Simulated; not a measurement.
# Lattice dynamics of SiTe2 (model cell, started as fluorite)

The cell of SiTe2 (model cell, started as fluorite) is at rest. What are its phonons? After the zone centre comes a 4×4×4 q mesh on a 12×12×12 k mesh.

Calculated with an electronic-structure code; DFT PBEsol, scalar-relativistic, plane waves, PAW.

The structure was built from a prototype and need not be the compound's stable phase.

**1. Set-up**

Symmetry: Fm-3m, No. 225, cubic system. Conventional cell: a = 6.835 Å, b = 6.835 Å, c = 6.835 Å, α = 90.00°, β = 90.00°, γ = 90.00°. Nearest to Si lie 8 Te at 2.96 Å. Nearest to Te lie 4 Si at 2.96 Å. Farther neighbours and most contacts between anions are not listed.

**2. Zone-centre response**

The cell comes from relaxations at this level that are not shown. The zone centre comes first: it holds the modes that light can see, as far as symmetry allows. No field response is asked, since the mesh shows no gap.

The input, input.yaml:

```yaml
crystal:
  lattice:
    - [0.0, 3.417725295, 3.417725295]
    - [3.417725295, 0.0, 3.417725295]
    - [3.417725295, 3.417725295, 0.0]
  atoms:
    - { symbol: Si, position: [0.0, 0.0, 0.0] }
    - { symbol: Te, position: [0.25, 0.25, 0.25] }
    - { symbol: Te, position: [0.75, 0.75, 0.75] }
kpoints:
  mp_grid: { grid: [12, 12, 12] }
hamiltonian:
  xc: pbesol
scf:
  occupations: { method: methfessel_paxton, width: 0.15 }
output:
  eigenvalues: true
phonons:
  method: dfpt
```

On the command line:

```console
> dft run input.yaml --threads 4 --pin off --max-ram 7168MiB --backend cpu --events-out ev --progress --plain --runs-dir out
```

Numbers of over 12 decimals in the logs are rounded to 6 here.

Log:

```text
zone centre: on kpoints.mp_grid the ground state, and the responses unless they are solved on pairs of k-points, stand on 163 of the mesh's 1728 k-points, reduced under 8 symmetry operations, with k and −k counted as one. Each operation leaves every solved displacement unchanged or reverses it
Engine: dft, aarch64-unknown-linux-gnu
Pseudopotentials: kind: paw
Pseudopotential: Si, paw, valence charge 4, recommended cutoff 420 eV (normal), Si.paw
Pseudopotential: Te, paw, valence charge 16, recommended cutoff 420 eV (normal), Te.paw
Functional definition: PBEsol
  exchange = pbesol_x
  correlation = pbesol_c
Crystal: 3 atoms, lattice volume = 79.844 Å³
Basis set: ecut = 420 eV, 1471 PW (Γ), exchange–correlation on 72×72×72 points (8 copies of the dense FFT grid, shifted against one another)
Bands: 22, of which v1, the nominal top of the filled ones, is band 18 counted from 1 (17 counted from 0)
Symmetry: 48 space group operations
k-points: 163 of 1728 (irreducible under 8 space group operations, time reversal used)
Non-local potential: Si, projectors of the file, l = 0: 2, l = 1: 2, l = 2: 2
Non-local potential: Te, projectors of the file, l = 0: 2, l = 1: 2, l = 2: 2, l = 3: 2
PAW form: soft (Blöchl's): semilocal exchange-correlation on the pseudo side does not see the compensation charge
PAW frozen core: Si, regenerated for the run's functional, and the local potential with it (the file was generated under x = pbe(κ = 0.804, μ = 0.219515), c = pbe(β = 0.066725))
PAW frozen core: Te, regenerated for the run's functional, and the local potential with it (the file was generated under x = pbe(κ = 0.804, μ = 0.219515), c = pbe(β = 0.066725))
PAW one-centre angular grid: Si, 110 points (default); XC on 64 Gauss nodes
PAW one-centre angular grid: Te, 590 points (default); XC on 64 Gauss nodes
Initial density: superposition of atomic densities (neutral atoms: chi_scale 0, normalization atom), corrected by the library's trained network
Initial wavefunctions: pseudopotential atomic-orbital guess
Functional: x = pbesol(κ = 0.804, μ = 0.123457), c = pbesol(β = 0.046)
SCF iter   1: F=—  HF=-14423.349050 eV  |F-HF|=—  |Δ(HF+E_count)|=         —  Δρ=2.51e-3  dr2=1.00e-2  ethr=1.77e-3  ⟨swp⟩=6.3  Hψ=16954  notcnv=0
preconditioner: auto → LDOS  [metal: Δε(μ)=0.018 eV  Ē_g=7.821 eV  σ=0.150 eV  W_gap=0.10  n_scr=14 (ndim 8)  ℏωp=16.6 eV  f_vac=0.027  D(μ)=2.50/eV (n_scr^D=14)  β→1.0]
SCF iter   2: F=—  HF=-14423.345882 eV  |F-HF|=—  |Δ(HF+E_count)|=   3.17e-3  S|Δr|=    0.00e0  Δρ=4.29e-4  dr2=8.47e-5  ethr=2.78e-5  ⟨swp⟩=2.0  Hψ=6171  notcnv=0
SCF iter   3: F=—  HF=-14423.345945 eV  |F-HF|=—  |Δ(HF+E_count)|=   6.36e-5  S|Δr|=    0.00e0  Δρ=7.93e-5  dr2=8.23e-6  ethr=2.35e-7  ⟨swp⟩=2.8  Hψ=6646  notcnv=0
SCF iter   4: F=—  HF=-14423.345942 eV  |F-HF|=—  |Δ(HF+E_count)|=   2.89e-6  S|Δr|=    0.00e0  Δρ=3.24e-5  dr2=6.75e-7  ethr=2.29e-8  ⟨swp⟩=2.0  Hψ=6512  notcnv=0
SCF iter   5: F=—  HF=-14423.345941 eV  |F-HF|=—  |Δ(HF+E_count)|=   9.84e-7  S|Δr|=    0.00e0  Δρ=6.82e-6  dr2=8.14e-8  ethr=1.88e-9  ⟨swp⟩=2.0  Hψ=6511  notcnv=0
SCF iter   6: F=—  HF=-14423.345941 eV  |F-HF|=—  |Δ(HF+E_count)|=   1.40e-8  S|Δr|=    0.00e0  Δρ=1.76e-6  dr2=4.06e-9  ethr=2.26e-10  ⟨swp⟩=2.0  Hψ=4482  notcnv=0
SCF iter   7: F=—  HF=-14423.345941 eV  |F-HF|=—  |Δ(HF+E_count)|=   1.36e-9  S|Δr|=    0.00e0  Δρ=1.82e-7  dr2=2.79e-11  ethr=1.13e-11  ⟨swp⟩=2.0  Hψ=6534  notcnv=0
SCF iter   8: F=-14423.345941 eV  HF=-14423.345941 eV  |F-HF|=7.28e-12  |Δ(HF+E_count)|=  3.64e-12  S|Δr|=    0.00e0  Δρ=1.52e-8  dr2=1.82e-13  ethr=1.00e-12  ⟨swp⟩=6.9  Hψ=18619  notcnv=0
SCF 1 converged in 8 iterations: F = -14423.345941 eV  dr2 = 1.82e-13
  greatest PAW one-centre occupation: 0.998 electrons in one spin orbital (limit 2), on the Te atom at site 2 (counted from 0), in its partial waves of l = 2
DFPT response loops at Γ: preconditioner auto → Kerker (q_TF=auto, 2.389 Å⁻¹) (partly filled bands, converged f_vac=0.026); β = 1.00, the filter's whole step (`scf.mixing.beta` (0.50) is not read by the response loops under this deck's `scf.mixing.preconditioner`; to damp them name `kerker` or `kerker_dos`, under which they read `scf.mixing.beta`, and type it under 1.00, their step now; both keys bind the ground state too); Broyden in place of MSR1
SCF converged after 8 iterations
Stability not checked: this state was not tested for a lower state beside it, because cold or Methfessel-Paxton smearing, or corrected tetrahedra, fill the levels in a way that the test cannot read (fill_not_monotonic; see scf.lower_state_search)
Free energy (F): -14423.345941 eV
Harris-Foulkes:  -14423.345941 eV  (|F-HF|=7.28e-12)
Internal energy: -14423.343183 eV  (E = F + TS)
E sigma→0 (E₀):  -14423.345252 eV
Entropy (-TS):   -0.002759 eV (-0.920 meV/atom)
Fermi energy:    9.450240 eV
--- Per-component energies (eV) ---
  E_band       = -490.167581
  E_kinetic    = 400.125350
  E_local      = -2540.305456  (includes V_loc(G=0)·N_el)
  E_nonlocal   = -589.861561
  E_hartree    = 1628.129879
  E_xc         = -301.748745
  E_vxc        = -255.386494  (∫ρ·V_xc dr)
  E_paw        = -9666.687931  (= ΣΔE_a)
  E_vpaw       = -760.998823  (= ΣTr[D̂ρ^β])
  E_aug_tail   = -0.000377  (compensation charges beyond the density's cutoff)
  E_ewald      = -3353.775532
  E_core_change = 0.781191  (= ΣΔE_core)
  E_smearing   = -0.002759  (= −TS)
  E_closure    = 0.000000  (closes the sum)
  Σ components = -14423.345941   (vs F -14423.345941, Δ=0.00e0)
--- Band table (eV; the first three rows and the last of 163) ---
  k-point 0: bands = [... 14 lower, 5.9681, 5.9681, 7.4647, 7.4647, 7.4647, 10.9338, 10.9338, 10.9338]
  k-point 1: bands = [... 14 lower, 5.9299, 5.9299, 7.4713, 7.4713, 8.0424, 10.8809, 10.8809, 10.8946]
  k-point 2: bands = [... 14 lower, 5.8441, 6.0665, 7.4412, 7.4412, 9.0251, 10.8846, 10.8846, 10.9617]
  k-point 162: bands = [... 14 lower, 6.3902, 6.3902, 8.3483, 10.5448, 10.9395, 11.0295, 13.0142, 13.0142]
--- Phonons (Γ-DFPT): 2 representative perturbations + reference, on 163 of 1728 k-points (Σ response iterations 7) ---
  k mesh reduced under 8 symmetry operations, with k and −k counted as one. Each operation leaves every solved displacement unchanged or reverses it
  ASR residual: 2.977e-5 → 0.000e0 eV/Å²; symmetrization residual: 2.469e-6 eV/Å²
  ASR residual per site (eV/Å²): 6.85e-6 2.98e-5 2.98e-5
  Γ frequencies (cm⁻¹): 0.00 0.00 0.00 83.42 83.42 83.42 111.10 111.10 111.10
  non-analytic LO–TO correction: not included (Born effective charges unavailable; polar crystals: no LO–TO splitting at Γ)
```

The job ended after 24 s (4 threads of Arm Neoverse V2, shared host; peak memory 1.2 GiB).

This step gave:

- volume per atom: 26.61 Å³
- gap on the k-mesh: 0 eV
- sum-rule residual before enforcement: 2.98e-5 eV/Å²
- point group: m-3m
- highest optical mode at the zone centre (no LO-TO term): 111.1 cm⁻¹
- lowest optical zone-centre mode: 83.42 cm⁻¹

Patterns of degenerate modes are one choice out of their space. The modes at Γ (shares of kinetic energy by element, %):

| mode | frequency (cm⁻¹) | symmetry | Si % | Te % |
| --- | --- | --- | --- | --- |
| 1 | 0.0 | acoustic | 10 | 90 |
| 2 | 0.0 | acoustic | 10 | 90 |
| 3 | 0.0 | acoustic | 10 | 90 |
| 4 | 83.4 | T2g | 0 | 100 |
| 5 | 83.4 | T2g | 0 | 100 |
| 6 | 83.4 | T2g | 0 | 100 |
| 7 | 111.1 | T1u | 90 | 10 |
| 8 | 111.1 | T1u | 90 | 10 |
| 9 | 111.1 | T1u | 90 | 10 |

Displacements in mode 5 (83.4 cm⁻¹), the largest set to 1:
```
Si1  0.00  0.00  0.00
Te2 -0.31 -1.00  0.58
Te3  0.31  1.00 -0.58
```

Displacements in mode 8 (111.1 cm⁻¹), the largest set to 1:
```
Si1  0.00  1.00  0.00
Te2  0.00 -0.11  0.00
Te3  0.00 -0.11  0.00
```

Before it was imposed, the acoustic sum rule was missed by 3.0e-5 eV/Å². Small misses are needed for a sound result but don't prove that mesh and cutoff are converged. The lowest optical mode is real, 83.4 cm⁻¹.

**3. The dispersion**

Stability and thermal properties need the whole zone. Linear response on a 4×4×4 q mesh gives force constants as far as a supercell of that size would.

input.yaml: that of step 2 with these lines changed.

```diff
@@ -19 +19,8 @@
   method: dfpt
+  qmesh: [4, 4, 4]
+  temperatures: { t_max: 1000, t_step: 50 }
+  qpath:
+    path:
+      - [[0.0, 0.0, 0.0], [0.5, 0.0, 0.5], [0.625, 0.25, 0.625]]
+      - [[0.375, 0.375, 0.75], [0.0, 0.0, 0.0], [0.5, 0.5, 0.5], [0.5, 0.25, 0.75], [0.5, 0.0, 0.5]]
+    npoints: 10
```

Log:

```text
Warning: phonons: the dynamical matrix that this run interpolates holds no multipole term above the dipole-dipole one, and a site of this crystal is no centre of inversion, so its interpolated transverse optical and acoustic branches and sound speeds can stay off near Gamma, and the density of states and the thermodynamics with them. What a run solves at a wave vector of phonons.qpoints, Gamma apart, where the deck admits one, is free of this, and under fd what a larger phonons.supercell samples
[...]
Crystal: 3 atoms, lattice volume = 79.844 Å³
Basis set: ecut = 420 eV, 1471 PW (Γ), exchange–correlation on 72×72×72 points (8 copies of the dense FFT grid, shifted against one another)
Bands: 22, of which v1, the nominal top of the filled ones, is band 18 counted from 1 (17 counted from 0)
Symmetry: 48 space group operations
k-points: 72 of 1728
[...]
SCF iter   1: F=—  HF=-14423.349042 eV  |F-HF|=—  |Δ(HF+E_count)|=         —  Δρ=2.50e-3  dr2=1.00e-2  ethr=1.77e-3  ⟨swp⟩=6.2  Hψ=7471  notcnv=0
[...]
SCF iter   8: F=-14423.345941 eV  HF=-14423.345941 eV  |F-HF|=3.64e-12  |Δ(HF+E_count)|=  1.82e-12  S|Δr|=    0.00e0  Δρ=1.54e-8  dr2=1.87e-13  ethr=1.00e-12  ⟨swp⟩=6.9  Hψ=8171  notcnv=0
SCF 1 converged in 8 iterations: F = -14423.345941 eV  dr2 = 1.87e-13
[...]
iter 1 solved again at ethr=1.73e-7 eV; its pass at ethr=3.10e-3 eV (dr2=6.22e-5 eV) is discarded
SCF iter   1: F=—  HF=-14423.345939 eV  |F-HF|=—  |Δ(HF+E_count)|=         —  Δρ=5.06e-7  dr2=2.51e-10  ethr=1.73e-7  ⟨swp⟩=3.1  Hψ=11710  notcnv=0
eigensolver tolerance schedule: the retry pair's looser diagonalisation over-reported the residual by 248335.97 of it (diagonalisation noise at an unbounded share of the residual, at the tolerance the schedule requests for it); recorded, not acted on — ethr = c·dr2/N_el stays at c = 1.0e-1
[...]
SCF iter   2: F=—  HF=-14423.345941 eV  |F-HF|=—  |Δ(HF+E_count)|=   1.98e-6  S|Δr|=    0.00e0  Δρ=5.03e-7  dr2=2.14e-10  ethr=1.00e-12  ⟨swp⟩=4.0  Hψ=4685  notcnv=0
[...]
SCF iter   5: F=-14423.345941 eV  HF=-14423.345941 eV  |F-HF|=1.27e-11  |Δ(HF+E_count)|=  3.64e-12  S|Δr|=    0.00e0  Δρ=8.70e-8  dr2=7.57e-12  ethr=1.00e-12  ⟨swp⟩=1.7  Hψ=4242  notcnv=0
SCF 2 converged in 5 iterations: F = -14423.345941 eV  dr2 = 7.57e-12
phonons: the bands overlap, so this run is a metal and interpolates without the dipole-dipole term. If the crystal is really an insulator or semiconductor, its LO-TO splitting is missing
NSCF: frozen V_eff on 72 k-points
[...]
DFPT response loops at q = (0, 0, 0) (fractional): preconditioner auto → Kerker (q_TF=auto, 2.389 Å⁻¹) (partly filled bands, converged f_vac=0.026); β = 1.00, the filter's whole step (`scf.mixing.beta` (0.50) is not read by the response loops under this deck's `scf.mixing.preconditioner`; to damp them name `kerker` or `kerker_dos`, under which they read `scf.mixing.beta`, and type it under 1.00, their step now; both keys bind the ground state too); Broyden in place of MSR1
[...]
phonons.qmesh, q = [0.0000, 0.2500, -0.5000]: its response loops start from zero, take more passes and end by a threshold: the memory limit or budget leaves too little room for the subspace of the ground state's own states beside the solves, or none could be made (phonons.method)
[...]
SCF converged after 8 iterations
[...]
Free energy (F): -14423.345941 eV
[...]
Internal energy: -14423.343183 eV  (E = F + TS)
E sigma→0 (E₀):  -14423.345252 eV
Entropy (-TS):   -0.002759 eV (-0.920 meV/atom)
Fermi energy:    9.450240 eV
[...]
--- Band table (eV; the first three rows and the last of 72) ---
  k-point 0: bands = [... 14 lower, 5.9681, 5.9681, 7.4647, 7.4647, 7.4647, 10.9338, 10.9338, 10.9338]
  k-point 1: bands = [... 14 lower, 5.9299, 5.9299, 7.4713, 7.4713, 8.0424, 10.8809, 10.8809, 10.8946]
  k-point 2: bands = [... 14 lower, 5.8441, 6.0665, 7.4412, 7.4412, 9.0251, 10.8846, 10.8846, 10.9617]
  k-point 71: bands = [... 14 lower, 6.3902, 6.3902, 8.3483, 10.5448, 10.9395, 11.0295, 13.0142, 13.0142]
--- Phonons (Γ-DFPT): 2 representative perturbations + reference (Σ response iterations 7) ---
  ASR residual: 3.122e-5 → 0.000e0 eV/Å²; symmetrization residual: 2.398e-6 eV/Å²
  ASR residual per site (eV/Å²): 6.62e-6 3.12e-5 3.12e-5
  Γ frequencies (cm⁻¹): 0.00 0.00 0.00 83.42 83.42 83.42 111.10 111.10 111.10
--- Phonons (arbitrary-q DFPT): 8 irreducible q on the 4×4×4 mesh ---
  q = [0.0000, 0.0000, 0.0000] (star 1, of the zone-centre solve; hermiticity 2.50e-6, symmetrization 1.17e-11): -0.00 0.00 0.00 83.42 83.42 83.42 111.10 111.10 111.10
  q = [0.0000, 0.0000, 0.2500] (star 8, 2 solved perturbations on 936 of 1728 k-point pairs; hermiticity 1.19e-6, symmetrization 4.14e-12): -26.97 -26.97 35.71 59.21 81.88 81.88 108.87 108.87 110.28
[...]
q = [0.0000, 0.2500, 0.2500] (star 6, 4 solved perturbations in 1608 linear systems a pass and spin channel, the states on 510 of 1728 k-point pairs; hermiticity 8.43e-6, symmetrization 2.67e-12): -6.53 -6.53 36.10 39.71 66.88 66.88 90.27 110.43 110.43
[...]
sum rule: each row above includes the acoustic sum rule's correction from the zone centre's row sums; it moved no ω² by more than (0.26 cm⁻¹)²
  mesh force constants: q→R imaginary residual 1.53e-17; ASR residual 3.122e-5 → 0.000e0 eV/Å²; symmetrization residual 6.661e-16 eV/Å²
  interpolated dispersion: 62 rows × 9 modes
  density of states and harmonic sums: on the 16×16×16 q-mesh, interpolated from the force constants of a 4×4×4 supercell (no non-analytic term)
  largest difference from the sums on the solved wave vectors: F 6.91e-2 eV, S 8.22e-5 and C_V 1.31e-5 eV/K
  zero-point energy: 0.031720 eV/cell   skipped modes (ω ≤ 0): 346, of them read as no rigid motion or as one in doubt: 343 (2.441e0 modes/cell left out, lowest -85.35 cm⁻¹)   left out of the sums: 2.71e-1 of the cell's modes: C_V's classical limit lies that fraction below 3 k_B per atom; for a crystal, a wire or a layer, F and S can be off by more, and a phonons.interpolated_qmesh denser along its periods is the remedy for the sampling
```

Elapsed: 19 min, on 4 threads; peak memory 4.6 GiB; 76 min of CPU time.

Numbers from this step:

- sum-rule residual before enforcement: 3.12e-5 eV/Å²
- lowest frequency on the path: -85.35 cm⁻¹
- highest frequency on the path or at a solved wavevector: 115.8 cm⁻¹
- lowest mode on the q mesh (acoustic modes at Γ apart): -85.35 cm⁻¹

Frequencies (cm⁻¹) solved at each irreducible wavevector; negative means imaginary. Frequencies by wavevector, by row:

| q in reciprocal lattice units | star | mode 1 | mode 2 | mode 3 | mode 4 | mode 5 | mode 6 | mode 7 | mode 8 | mode 9 |
| --- | --- | --- | --- | --- | --- | --- | --- | --- | --- | --- |
| 0 0 0 | 1 | 0 | 0 | 0 | 83.4 | 83.4 | 83.4 | 111.1 | 111.1 | 111.1 |
| 0 0 0.25 | 8 | -27 | -27 | 35.7 | 59.2 | 81.9 | 81.9 | 108.9 | 108.9 | 110.3 |
| 0 0 -0.5 | 4 | -58.1 | -17.9 | -17.9 | 33 | 66.5 | 66.5 | 100.2 | 100.2 | 115.3 |
| 0 0.25 0.25 | 6 | -6.5 | -6.5 | 36.1 | 39.7 | 66.9 | 66.9 | 90.3 | 110.4 | 110.4 |
| 0 0.25 -0.5 | 24 | -71.2 | -32.5 | 21.7 | 45.6 | 51.9 | 87.1 | 103.3 | 106.3 | 115.8 |
| 0 0.25 -0.25 | 12 | -44.6 | -27.6 | -18.4 | -13.8 | 61.8 | 77.1 | 104.7 | 107.9 | 112.7 |
| 0 -0.5 -0.5 | 3 | -85.3 | -35.1 | -35.1 | 39.1 | 39.1 | 95.2 | 95.2 | 95.2 | 99.3 |
| 0.25 -0.5 -0.25 | 6 | -73.2 | -44.3 | -44.3 | 29.8 | 35.2 | 87.7 | 99 | 99 | 100.8 |

Interpolated from a 4×4×4 q mesh. The phonon branches at the labelled points (cm⁻¹):

| point | branch 1 | branch 2 | branch 3 | branch 4 | branch 5 | branch 6 | branch 7 | branch 8 | branch 9 |
| --- | --- | --- | --- | --- | --- | --- | --- | --- | --- |
| Γ | 0 | 0 | 0 | 83 | 83 | 83 | 111 | 111 | 111 |
| halfway | -6 | -6 | 36 | 40 | 67 | 67 | 90 | 110 | 110 |
| X | -85 | -35 | -35 | 39 | 39 | 95 | 95 | 95 | 99 |
| halfway | -84 | -30 | -23 | 12 | 37 | 95 | 95 | 98 | 108 |
| U | -78 | -31 | -14 | 25 | 35 | 96 | 97 | 98 | 115 |
| jump to K | -78 | -31 | -14 | 25 | 35 | 96 | 97 | 98 | 115 |
| halfway | -33 | -19 | -13 | 49 | 68 | 77 | 105 | 110 | 113 |
| Γ | 0 | 0 | 0 | 83 | 83 | 83 | 111 | 111 | 111 |
| halfway | -27 | -27 | 36 | 59 | 82 | 82 | 109 | 109 | 110 |
| L | -58 | -18 | -18 | 33 | 66 | 66 | 100 | 100 | 115 |
| halfway | -69 | -38 | 10 | 48 | 53 | 85 | 101 | 110 | 111 |
| W | -73 | -44 | -44 | 30 | 35 | 88 | 99 | 99 | 101 |
| halfway | -81 | -39 | -28 | -11 | 45 | 93 | 94 | 100 | 108 |
| X | -85 | -35 | -35 | 39 | 39 | 95 | 95 | 95 | 99 |

The phonon branches as a text plot (rows in cm⁻¹):

```
    111 |********      **********************************   ***
    103 |  *     ******    *********          *******************
     94 |   *  ***  ********                           **  ******
     86 |*** **   **        *    ************         *  ****
     78 |  **    *           ** * ***    *   **      *
     69 |    ***               *****      *    **** *
     61 |    ** *            **  *         **      ***
     53 |                       *            **    * **
     44 |        ***        *              *   *  *    **   ****
     36 |      *    ********      **      * *   **      ****    *
     27 |                 **   * *  *    *               ***   *
     19 |    **  *       *  *     ** *                      *
     11 | ***   *      *         *  **  *           ***      *
      2 |** *     **                  **     *
     -6 |    ***        *  *            *
    -14 |                ** *** *    *   *       ***   *
    -23 |              **    ****   *     **  *** *           *
    -31 |           **** ****  *****        ***    *    *   *****
    -39 |       *                                   ****** *
    -48 |                    **                *          ****
    -56 |                                       ***
    -64 |        *          *                      ****
    -73 |         **       *                           *****
    -81 |           *******                                 *****
         Γ           X  U|K            Γ         L        W     X
```

(Part 1 of 2 ends here.)

[Logs are printed without paths, hosts, clocks, repeated set-up lines and the standing remarks that a program may print on its own settings, such as how far it seeks lower states.]

[Hosts, paths, dates, database ids (printed as entryN), source tags and the programs' standing remarks are cut or masked in the printed files.]
